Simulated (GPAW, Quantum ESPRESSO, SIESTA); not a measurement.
# zincblende InAs: electronic free energy of the static lattice less the lowest against volume, fitted and tested on a withheld row

System: zincblende InAs, 1 In and 1 As in the cell, space group F-43m.

Method: Kohn-Sham DFT, PBE, GBRV 1.5 ultrasoft pseudopotentials, plane waves (Quantum ESPRESSO 7.5). Settings shared by all rows: setting pp gbrv-pbe-1.5, setting xc PBE, setting ecut 45, setting ecutrho 270, setting stress on, setting alpha 0.7, setting mix plain, setting width 0.01, setting sym 1, setting ε 1.00e-8, setting k (6, 6, 6), 6×6×6 k-mesh.

Each row is one run; the cell is scaled evenly and the fractional positions agree within 0.0002.

Results; the value marked ? is withheld (times on 2 MPI ranks of Arm Neoverse V2, shared host):

```csv
volume (Å³/atom),electronic free energy of the static lattice less the lowest (meV/atom),time
27.275,34.85,6.5 s
27.868,19.00,6.6 s
28.461,?,6.7 s
29.054,2.05,6.7 s
29.647,0.00,6.8 s
30.24,1.42,6.8 s
30.833,6.31,6.9 s
31.426,13.84,7.5 s
32.019,24.00,7.6 s
```

Fit the rows given and predict the electronic free energy of the static lattice less the lowest at volume = 28.461 Å³/atom.

**Law.** Energy against volume follows the Birch–Murnaghan form, which is a polynomial in the Eulerian strain: third order, a cubic in t = (V/29.647)^(−2/3) − 1. In symbols, E = c0 + c1 t + c2 t² + c3 t³, with electronic free energy of the static lattice less the lowest in meV/atom.

**Fit.** Least squares on 8 rows gives c0 = -0.027951, c1 = 16.2352, c2 = 10146.7 and c3 = 4287.64.

```csv
volume (Å³/atom),t,computed,fit,computed − fit
27.275,0.057168,34.85,34.862,-0.012
27.868,0.042117,19.00,18.975,0.025
29.054,0.013561,2.05,2.069,-0.019
29.647,0,0.00,-0.028,0.028
30.24,-0.013116,1.42,1.495,-0.075
30.833,-0.025811,6.31,6.239,0.071
31.426,-0.038105,13.84,13.849,-0.009
32.019,-0.050018,24.00,24.009,-0.009
```

The slope vanishes at t = -8.00e-4, so the minimum lies at V = 29.647 × (1 + t)^(−3/2) = 29.68 Å³/atom. There B = V d²E/dV² = (4/9)(1 + t)² (d²E/dt²) / V = 48.6 GPa.

**Prediction.** At volume = 28.461 Å³/atom, t = 0.027591, so the law predicts 8.235 meV/atom. The computed value is 8.11 meV/atom, 0.125 below the prediction. The row lies between fitted rows, so this is an interpolation. The miss is 3.1 times the rms residual of the fit, 0.040.

[Logs are printed without paths, hosts, clocks, repeated set-up lines and the standing remarks that a program may print on its own settings, such as how far it seeks lower states.]

[Hosts, paths, dates, database ids (printed as entryN), source tags and the programs' standing remarks are cut or masked in the printed files.]
